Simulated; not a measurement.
# 2H-CrSe2 bilayer (AA) in a perpendicular field

Wanted: the out-of-plane response of the 2H-CrSe2 bilayer (AA). A positive field points along +c.

Method: plane-wave DFT, PBE-D3(BJ), built-in PAW, in the first sound run; inputs show where later runs differ.

### Step 1. The structure

The cell holds 6 atoms: 4 Se and 2 Cr. Its edges and angles: a = 3.210 Å, b = 3.210 Å, c = 50.237 Å, α = 90.0°, β = 90.0°, γ = 120.0°. Regions: layer 1: 2H-CrSe2, 3 atoms (2 Se and 1 Cr); layer 2: 2H-CrSe2, 3 atoms (2 Se and 1 Cr). Vacuum lies along c.

### Step 2. Relaxing the slab

The starting cell is a guess, so the in-plane lattice and the atoms are relaxed first, with the slab cut off from its images along the normal.

File input.yaml:

```yaml
crystal:
  lattice:
    - [3.21, 0.0, 0.0]
    - [-1.605, 2.7799415461, 0.0]
    - [0.0, 0.0, 50.2374502693]
  atoms:
    - { symbol: Se, position: [0.3333333333, 0.6666666667, 0.4040810171] }
    - { symbol: Cr, position: [0.0, 0.0, 0.4366137702] }
    - { symbol: Se, position: [0.3333333333, 0.6666666667, 0.4691465233] }
    - { symbol: Se, position: [0.3333333333, 0.6666666667, 0.5308534767] }
    - { symbol: Cr, position: [0.0, 0.0, 0.5633862298] }
    - { symbol: Se, position: [0.3333333333, 0.6666666667, 0.5959189829] }
  periodic: [true, true, false]
kpoints:
  mp_grid: { grid: [12, 12, 1] }
hamiltonian:
  xc: pbe
  dispersion: d3bj
scf:
  occupations: { method: fermi_dirac, width: 0.05 }
  convergence: { dr2_threshold: 1.0e-09 }
relax:
  f_tol: 0.004
  max_steps: 90
  cell: {}
output:
  write_potential: true
  write_density: true
  volumetric_format: npy
```

On the command line:

```
> dft run input.yaml --threads 4 --pin off --max-ram 6144MiB --backend cpu --events-out ev --progress --plain --runs-dir out
```

Numbers of over 12 decimals in the logs are rounded to 6 here.

Output:

```text
Warning: relax.cell: scf.convergence.dr2_threshold = 1e-9 eV is looser than the 1.55589775463e-10 eV advised for a relaxation that steers and ends on the stress (1e-10 eV for each atom of the cell: 6, times the square of relax.cell.stress_2d_tol = 0.05 N/m over 19.6 Å (the atoms' height at the walk's start and 5 Å past either face), 2.546e-2 GPa, over a crystal's default 0.05). What an SCF threshold leaves in a stress goes as its square root, and in the free energy as the threshold itself, and one threshold admits the most on a small cell: [figures from the program's tests cut] Set scf.convergence.dr2_threshold to 1.55589775463e-10 eV or tighter. [rest of the remark cut]
Engine: dft, x86_64-unknown-linux-gnu
Pseudopotentials: kind: paw
Pseudopotential: Se, paw, valence charge 16, recommended cutoff 420 eV (normal), Se.paw
Pseudopotential: Cr, paw, valence charge 14, recommended cutoff 420 eV (normal), Cr.paw
Functional definition: PBE
  parameter kappa = 0.804
  parameter beta = 0.066725
  exchange = pbe_x(kappa = kappa, mu = beta*pi^2/3)
  correlation = pbe_c(beta = beta)
Crystal: 6 atoms, lattice volume = 448.300 Å³
Basis set: ecut = 420 eV, 8891 PW (Γ), exchange–correlation on 48×48×720 points (8 copies of the dense FFT grid, shifted against one another)
Bands: 56, of which v1, the nominal top of the filled ones, is band 46 counted from 1 (45 counted from 0)
Symmetry: 12 space group operations
Space group: P-6m2 (ITA 187), of the structure as read, at distance tolerance 7.7e-5 Å
k-points: 19 of 144 (time reversal used)
Non-local potential: Se, projectors of the file, l = 0: 2, l = 1: 2, l = 2: 3, l = 3: 1
Non-local potential: Cr, projectors of the file, l = 0: 3, l = 1: 2, l = 2: 3, l = 3: 1
PAW form: soft (Blöchl's): semilocal exchange-correlation on the pseudo side does not see the compensation charge
PAW one-centre angular grid: Se, 590 points (default); XC on 64 Gauss nodes
PAW one-centre angular grid: Cr, 590 points (default); XC on 64 Gauss nodes
Initial density: superposition of atomic densities (neutral atoms: chi_scale 0, normalization atom), corrected by the library's trained network
Initial wavefunctions: pseudopotential atomic-orbital guess
Functional: x = pbe(κ = 0.804, μ = 0.219515), c = pbe(β = 0.066725)
SCF iter   1: F=—  HF=-28636.426280 eV  |F-HF|=—  |Δ(HF+E_count)|=         —  Δρ=3.35e-3  dr2=3.39e-1  ethr=1.77e-3  ⟨swp⟩=14.2  Hψ=5799  notcnv=0  defer=1
preconditioner: auto → Resta (q_TF=auto, 2.095 Å⁻¹)  ε∞=3.0  [insulator: Δε(μ)=0.644 eV  Ē_g=7.443 eV  σ=0.050 eV  W_gap=1.00  n_scr=32 (ndim 8)  ℏωp=10.5 eV  f_vac=0.735  D(μ)=0.01/eV (n_scr^D=0)  ε∞_Penn≈3.0  vacuum switching on, ρ_ref=4.0e-3 e/Å³]
SCF iter   2: F=—  HF=-28636.462071 eV  |F-HF|=—  |Δ(HF+E_count)|=   3.58e-2  Δρ=6.13e-3  dr2=9.18e-1  ethr=3.68e-4  ⟨swp⟩=4.3  Hψ=2064  notcnv=0  defer=23  recentre
SCF iter   3: F=—  HF=-28636.399174 eV  |F-HF|=—  |Δ(HF+E_count)|=   6.29e-2  Δρ=2.55e-3  dr2=4.20e-2  ethr=3.68e-4  ⟨swp⟩=3.4  Hψ=1805  notcnv=0  defer=23
SCF iter   4: F=—  HF=-28636.396479 eV  |F-HF|=—  |Δ(HF+E_count)|=   2.69e-3  Δρ=1.23e-3  dr2=7.82e-3  ethr=4.56e-5  ⟨swp⟩=2.5  Hψ=1776  notcnv=0  defer=23
SCF iter   5: F=—  HF=-28636.398398 eV  |F-HF|=—  |Δ(HF+E_count)|=   1.92e-3  Δρ=7.14e-4  dr2=3.09e-3  ethr=8.50e-6  ⟨swp⟩=2.5  Hψ=1445  notcnv=0  defer=23
SCF iter   6: F=—  HF=-28636.398691 eV  |F-HF|=—  |Δ(HF+E_count)|=   2.93e-4  Δρ=3.49e-4  dr2=8.39e-4  ethr=3.36e-6  ⟨swp⟩=2.4  Hψ=1326  notcnv=0  defer=23
SCF iter   7: F=—  HF=-28636.398740 eV  |F-HF|=—  |Δ(HF+E_count)|=   4.85e-5  Δρ=1.73e-4  dr2=1.98e-4  ethr=9.12e-7  ⟨swp⟩=1.9  Hψ=1315  notcnv=0  defer=23
SCF iter   8: F=—  HF=-28636.398761 eV  |F-HF|=—  |Δ(HF+E_count)|=   2.10e-5  Δρ=2.30e-5  dr2=2.38e-6  ethr=2.16e-7  ⟨swp⟩=2.3  Hψ=1340  notcnv=0  defer=23
SCF iter   9: F=—  HF=-28636.398650 eV  |F-HF|=—  |Δ(HF+E_count)|=   1.11e-4  Δρ=5.37e-6  dr2=8.34e-8  ethr=2.58e-9  ⟨swp⟩=3.3  Hψ=2094  notcnv=0  defer=23
SCF iter  10: F=—  HF=-28636.398650 eV  |F-HF|=—  |Δ(HF+E_count)|=   1.45e-7  Δρ=3.80e-6  dr2=7.88e-8  ethr=9.07e-11  ⟨swp⟩=3.2  Hψ=2287  notcnv=0  defer=23
SCF iter  11: F=—  HF=-28636.398650 eV  |F-HF|=—  |Δ(HF+E_count)|=   7.63e-9  Δρ=1.28e-6  dr2=8.19e-9  ethr=8.56e-11  ⟨swp⟩=2.5  Hψ=1909  notcnv=0  defer=23
SCF iter  12: F=—  HF=-28636.398650 eV  |F-HF|=—  |Δ(HF+E_count)|=   2.34e-9  Δρ=5.66e-7  dr2=1.50e-8  ethr=8.91e-12  ⟨swp⟩=3.8  Hψ=2254  notcnv=0  defer=23
SCF iter  13: F=-28636.398650 eV  HF=-28636.398650 eV  |F-HF|=2.69e-9  |Δ(HF+E_count)|=  7.35e-10  Δρ=1.72e-7  dr2=2.07e-10  ethr=1.09e-12  ⟨swp⟩=10.1  Hψ=7211  notcnv=0
SCF 1 converged in 13 iterations: F = -28636.398650 eV  dr2 = 2.07e-10
  greatest PAW one-centre occupation: 1.000 electrons in one spin orbital (limit 2), on the Cr atom at site 4 (counted from 0), in its partial waves of l = 0
relax step   1: F+E_penalty+E_count = -28636.39864971 eV  Δ(F+E_penalty+E_count) = +0.000e0 eV  max|allowed force component| = 1.512e0 eV/Å  Δτ_max = 0.0000 Å  P = -5.905 N/m  Ω = 448.300 Å³  fix = [c, alpha, beta]  reactions: c +0.000 N/m  (13 SCF iters, accepted)
Crystal: 6 atoms, lattice volume = 448.830 Å³
Basis set: ecut = 420 eV, 8915 PW (Γ), exchange–correlation on 48×48×720 points (8 copies of the dense FFT grid, shifted against one another)
Initial density: handed on by an earlier stage of this run
Initial wavefunctions: those handed on with the density
iter 1 solved again at ethr=2.47e-4 eV; its pass at ethr=3.10e-3 eV (dr2=2.28e-1 eV) is discarded
SCF iter   1: F=—  HF=-28636.677615 eV  |F-HF|=—  |Δ(HF+E_count)|=         —  Δρ=7.05e-3  dr2=2.34e-1  ethr=2.47e-4  ⟨swp⟩=2.2  Hψ=5715  notcnv=0
preconditioner: auto → Resta (q_TF=auto, 2.095 Å⁻¹)  ε∞=2.9  [insulator: Δε(μ)=0.467 eV  Ē_g=7.701 eV  σ=0.050 eV  W_gap=0.98  n_scr=32 (ndim 8)  ℏωp=10.5 eV  f_vac=0.737  D(μ)=0.03/eV (n_scr^D=0)  ε∞_Penn≈2.9  vacuum switching on, ρ_ref=4.3e-3 e/Å³]
SCF iter   2: F=—  HF=-28636.690487 eV  |F-HF|=—  |Δ(HF+E_count)|=   1.29e-2  Δρ=1.04e-2  dr2=6.82e-1  ethr=2.47e-4  ⟨swp⟩=3.2  Hψ=1754  notcnv=0  recentre
SCF iter   3: F=—  HF=-28636.654104 eV  |F-HF|=—  |Δ(HF+E_count)|=   3.64e-2  Δρ=5.84e-3  dr2=1.95e-1  ethr=2.47e-4  ⟨swp⟩=3.3  Hψ=1963  notcnv=0  defer=32
SCF iter   4: F=—  HF=-28636.633574 eV  |F-HF|=—  |Δ(HF+E_count)|=   2.05e-2  Δρ=2.22e-3  dr2=1.64e-2  ethr=2.12e-4  ⟨swp⟩=2.5  Hψ=1522  notcnv=0  defer=32
SCF iter   5: F=—  HF=-28636.630594 eV  |F-HF|=—  |Δ(HF+E_count)|=   2.98e-3  Δρ=6.96e-4  dr2=1.66e-3  ethr=1.78e-5  ⟨swp⟩=3.1  Hψ=2003  notcnv=0  defer=32
[...]
SCF iter   9: F=—  HF=-28636.677214 eV  |F-HF|=—  |Δ(HF+E_count)|=   1.05e-4  Δρ=6.36e-6  dr2=2.18e-7  ethr=1.95e-9  ⟨swp⟩=4.0  Hψ=2434  notcnv=0  defer=36
SCF iter  10: F=—  HF=-28636.677214 eV  |F-HF|=—  |Δ(HF+E_count)|=   1.80e-7  Δρ=2.18e-6  dr2=4.64e-8  ethr=2.37e-10  ⟨swp⟩=3.1  Hψ=2090  notcnv=0  defer=36
SCF iter  11: F=-28636.677214 eV  HF=-28636.677214 eV  |F-HF|=6.84e-9  |Δ(HF+E_count)|=   2.19e-8  Δρ=3.51e-7  dr2=7.65e-10  ethr=1.09e-12  ⟨swp⟩=10.5  Hψ=8909  notcnv=0
SCF 3 converged in 11 iterations: F = -28636.677214 eV  dr2 = 7.65e-10
relax step   3: F+E_penalty+E_count = -28636.67721424 eV  Δ(F+E_penalty+E_count) = -4.654e-2 eV  max|allowed force component| = 2.324e-1 eV/Å  Δτ_max = 0.1902 Å  P = -3.006 N/m  Ω = 445.422 Å³  energy of the carried Pulay correction = +1.063e-4 eV  fix = [c, alpha, beta]  reactions: c +0.000 N/m  (11 SCF iters, accepted)
[...]
relax step   4: F+E_penalty+E_count = -28636.69133756 eV  Δ(F+E_penalty+E_count) = -1.412e-2 eV  max|allowed force component| = 6.638e-2 eV/Å  Δτ_max = 0.0154 Å  P = -1.388 N/m  Ω = 441.596 Å³  energy of the carried Pulay correction = +2.487e-4 eV  fix = [c, alpha, beta]  reactions: c +0.000 N/m  (10 SCF iters, accepted)
[...]
relax step   5: F+E_penalty+E_count = -28636.69509813 eV  Δ(F+E_penalty+E_count) = -3.761e-3 eV  max|allowed force component| = 4.874e-3 eV/Å  Δτ_max = 0.0134 Å  P = +0.079 N/m  Ω = 437.162 Å³  energy of the carried Pulay correction = +4.152e-4 eV  fix = [c, alpha, beta]  reactions: c +0.000 N/m  (10 SCF iters, accepted)
[...]
relax step   6: F+E_penalty+E_count = -28636.69510696 eV  Δ(F+E_penalty+E_count) = -8.829e-6 eV  max|allowed force component| = 4.386e-4 eV/Å  Δτ_max = 0.0011 Å  P = -0.001 N/m  Ω = 437.476 Å³  energy of the carried Pulay correction = +4.033e-4 eV  fix = [c, alpha, beta]  reactions: c +0.000 N/m  (8 SCF iters, accepted)
Initial wavefunctions: pseudopotential atomic-orbital guess (no wavefunctions were taken with the density)
iter 1 solved again at ethr=4.66e-6 eV; its pass at ethr=3.10e-3 eV (dr2=4.29e-3 eV) is discarded
SCF iter   1: F=—  HF=-28636.694792 eV  |F-HF|=—  |Δ(HF+E_count)|=         —  Δρ=1.02e-5  dr2=2.43e-7  ethr=4.66e-6  ⟨swp⟩=4.8  Hψ=8962  notcnv=0
eigensolver tolerance schedule: the retry pair's looser diagonalisation over-reported the residual by 17654.58 of it (diagonalisation noise at an unbounded share of the residual, at the tolerance the schedule requests for it); recorded, not acted on — ethr = c·dr2/N_el stays at c = 1.0e-1
preconditioner: auto → Resta (q_TF=auto, 2.104 Å⁻¹)  ε∞=2.9  [insulator: Δε(μ)=0.795 eV  Ē_g=7.719 eV  σ=0.050 eV  W_gap=1.00  n_scr=32 (ndim 8)  ℏωp=10.7 eV  f_vac=0.729  D(μ)=0.00/eV (n_scr^D=0)  ε∞_Penn≈2.9  vacuum switching on, ρ_ref=4.3e-3 e/Å³]
SCF iter   2: F=—  HF=-28636.694699 eV  |F-HF|=—  |Δ(HF+E_count)|=   9.29e-5  Δρ=1.06e-5  dr2=7.42e-7  ethr=2.64e-10  ⟨swp⟩=5.9  Hψ=3612  notcnv=0
SCF iter   3: F=—  HF=-28636.694700 eV  |F-HF|=—  |Δ(HF+E_count)|=   9.17e-8  Δρ=1.67e-5  dr2=1.66e-6  ethr=2.64e-10  ⟨swp⟩=3.0  Hψ=1698  notcnv=0  recentre
SCF iter   4: F=—  HF=-28636.694699 eV  |F-HF|=—  |Δ(HF+E_count)|=   1.20e-7  Δρ=2.90e-6  dr2=1.16e-8  ethr=2.64e-10  ⟨swp⟩=2.6  Hψ=1465  notcnv=0
SCF iter   5: F=—  HF=-28636.694699 eV  |F-HF|=—  |Δ(HF+E_count)|=   1.26e-8  Δρ=9.06e-7  dr2=1.80e-8  ethr=1.26e-11  ⟨swp⟩=3.3  Hψ=1902  notcnv=0
SCF iter   6: F=-28636.694699 eV  HF=-28636.694699 eV  |F-HF|=5.35e-10  |Δ(HF+E_count)|=  8.91e-10  Δρ=3.97e-7  dr2=4.00e-10  ethr=1.09e-12  ⟨swp⟩=13.8  Hψ=8286  notcnv=0
SCF 7 converged in 6 iterations: F = -28636.694699 eV  dr2 = 4.00e-10
relax step   7: F+E_penalty+E_count = -28636.69469943 eV  Δ(F+E_penalty+E_count) = +4.075e-4 eV  max|allowed force component| = 5.927e-4 eV/Å  Δτ_max = 0.0000 Å  P = +0.000 N/m  Ω = 437.476 Å³  fix = [c, alpha, beta]  reactions: c +0.000 N/m  stress off target by 3.82e-4 N/m on what of the cell is left free  SCF on the basis re-selected at this cell (its energy is not comparable with the rows above)  (6 SCF iters)
basis re-selected at this cell: Δ(F+E_penalty+E_count) = +4.075e-4 eV, ΔP = +0.002 N/m vs the last step (what re-selecting the basis moved, of the pressure what is left beyond the Pulay correction that the steps carried, after the strain that the cell walked since its last selection, with what the two solves' SCF thresholds leave and, on support functions, any second-order correction that the steps lacked; it is no m [...]
WARN: The output density's exchange-correlation potential varies sharply where the density is thin. Do not read a vacuum level from v_tot or v_xc, or from such a field of the output density. On a cell that repeats whose density bears no net charge and no dipole along the vacuum's axis use v_es (v_loc + v_h of the components); under efield.dipole_correction with no amplitude use v_es + v_field, which holds any externa [...]
SCF converged after 6 iterations
Free energy (F): -28636.694699 eV
Harris-Foulkes:  -28636.694699 eV  (|F-HF|=5.35e-10)
Internal energy: -28636.694665 eV  (E = F + TS)
E sigma→0 (E₀):  -28636.694682 eV
Entropy (-TS):   -0.000034 eV (-0.006 meV/atom)
Fermi energy:    -4.796826 eV
--- Per-component energies (eV) ---
  E_band       = -3359.892971
  E_kinetic    = 1165.874783
  E_local      = -745021.871588  (includes V_loc(G=0)·N_el)
  E_nonlocal   = -2223.258448
  E_hartree    = 371538.629114
  E_xc         = -698.765268
  E_vxc        = -752.566530  (∫ρ·V_xc dr)
  E_paw        = -10036.471649  (= ΣΔE_a)
  E_vpaw       = 394.663226  (= ΣTr[D̂ρ^β])
  E_aug_tail   = -0.001578  (compensation charges beyond the density's cutoff)
  E_ewald      = 356641.230473
  E_disp       = -2.060503  (pairwise vdW)
  E_smearing   = -0.000034  (= −TS)
  E_closure    = -0.000000  (closes the sum)
  Σ components = -28636.694699   (vs F -28636.694699, Δ=0.00e0)
--- Forces (eV/Å), atoms counted from 1 ---
  atom   1  Se    -0.00000000    -0.00000000    -0.00059267
  atom   2  Cr    -0.00000000     0.00000000     0.00006018
  atom   3  Se     0.00000000    -0.00000000     0.00050056
  atom   4  Se    -0.00000000    -0.00000000    -0.00050056
  atom   5  Cr    -0.00000000     0.00000000    -0.00006018
  atom   6  Se    -0.00000000    -0.00000000     0.00059267
  max |Σ_I F_I| component: 3.34e-16 eV/Å
--- 2D stress c σ (N/m, compression-positive) ---
        0.000382      -0.000000       0.000000
        0.000000       0.000382       0.000000
        0.000000       0.000000       0.000000
  P = ½ c Tr σ = 0.0004 N/m
--- Band table (eV; the first three rows and the last of 19) ---
  k-point 0: bands = [... 42 lower, -6.0661, -6.0661, -5.5776, -5.2675, -2.2970, -2.2970, -2.2499, -2.2499, ... 6 higher]
  k-point 1: bands = [... 42 lower, -6.1397, -6.0126, -5.5776, -5.2952, -2.7589, -2.6881, -2.6679, -2.5722, ... 6 higher]
  k-point 2: bands = [... 42 lower, -6.4539, -6.0959, -5.6401, -5.4460, -3.5463, -3.3954, -3.3464, -3.1830, ... 6 higher]
  k-point 18: bands = [... 42 lower, -7.0931, -6.7525, -5.2226, -5.1929, -4.3979, -4.3913, -3.6011, -3.4393, ... 6 higher]
  the weakly bound empty levels are not read free of the cell's end (no_gap_told)
--- Relaxed structure (6 steps of the walk, 6 accepted, 1 SCFs on fresh bases) ---
  F+E_penalty+E_count = -28636.69469943 eV   max|allowed force component| = 5.927e-4 eV/Å   (the final SCF, on the basis selected at the relaxed cell)
  cell:  # Å, volume = 437.4763 Å³
    - [3.171014, 0.0, 0.0]
    - [-1.585507, 2.746179, 0.0]
    - [0.0, 0.0, 50.2374502693]
  atoms:
    - { symbol: Se, position: [0.333333, 0.666667, 0.400611] }
    - { symbol: Cr, position: [0.0, -2.8783559898885975e-17, 0.431937] }
    - { symbol: Se, position: [0.333333, 0.666667, 0.463255] }
    - { symbol: Se, position: [0.333333, 0.666667, 0.536745] }
    - { symbol: Cr, position: [0.0, -2.8783559898885975e-17, 0.568063] }
    - { symbol: Se, position: [0.333333, 0.666667, 0.599389] }
```

It took 62 s on 4 threads of Intel Xeon Platinum 8488C (Sapphire Rapids), shared host; peak memory 1.2 GiB; 4 min of CPU time.

Step by step:

```
step  energy less that of the first step (eV)  largest force component (eV/Å)  volume (Å³)
   1                                   0.0000                          1.5120       448.30
   2                                  -0.2320                          0.4464       448.83
   3                                  -0.2786                          0.2324       445.42
   4                                  -0.2927                          0.0664       441.60
   5                                  -0.2964                          0.0049       437.16
   6                                  -0.2965                          0.0004       437.48
  7*                                  -0.2960                          0.0006       437.48
```

Relaxation steps marked * repeat the geometry before them on a plane-wave basis chosen anew for their cell, so energy and pressure can jump there.

Forces are held to the 12 operations that the run works with; a distortion that breaks them can't arise in this run.

```
cell as run  before  after  change
      a (Å)   3.210  3.171  -1.2 %
      b (Å)   3.210  3.171  -1.2 %
```

The atoms that moved most (Å, along periodic axes as changes of fractional coordinates times the final cell, across vacuum about the mean position):

```
atom     dx     dy      dz  length
 Se3  0.000  0.000  -0.296   0.296
 Se4  0.000  0.000   0.296   0.296
 Cr2  0.000  0.000  -0.235   0.235
 Cr5  0.000  0.000   0.235   0.235
 Se6  0.000  0.000   0.174   0.174
 Se1  0.000  0.000  -0.174   0.174
```

Final coordinates:

```xyz
6
Lattice="3.1710 0.0000 0.0000 -1.5855 2.7462 0.0000 0.0000 0.0000 50.2375" Properties=species:S:1:pos:R:3
Se    0.0000    1.8308   20.1257
Cr    0.0000    0.0000   21.6994
Se    0.0000    1.8308   23.2728
Se    0.0000    1.8308   26.9647
Cr    0.0000    0.0000   28.5381
Se    0.0000    1.8308   30.1118
```

The lattice constant a goes from 3.210 to 3.171 Å.

(Continued in part 2 of 3.)

[Logs are printed without paths, hosts, clocks, repeated set-up lines and the standing remarks that a program may print on its own settings, such as how far it seeks lower states.]

[Hosts, paths, dates, database ids (printed as entryN), source tags and the programs' standing remarks are cut or masked in the printed files.]

[Maps of the electrostatic potential energy from the program leave out the sawtooth potential of an applied field or a dipole correction, so their vacuum need not be flat; planar profiles and work functions include it.]
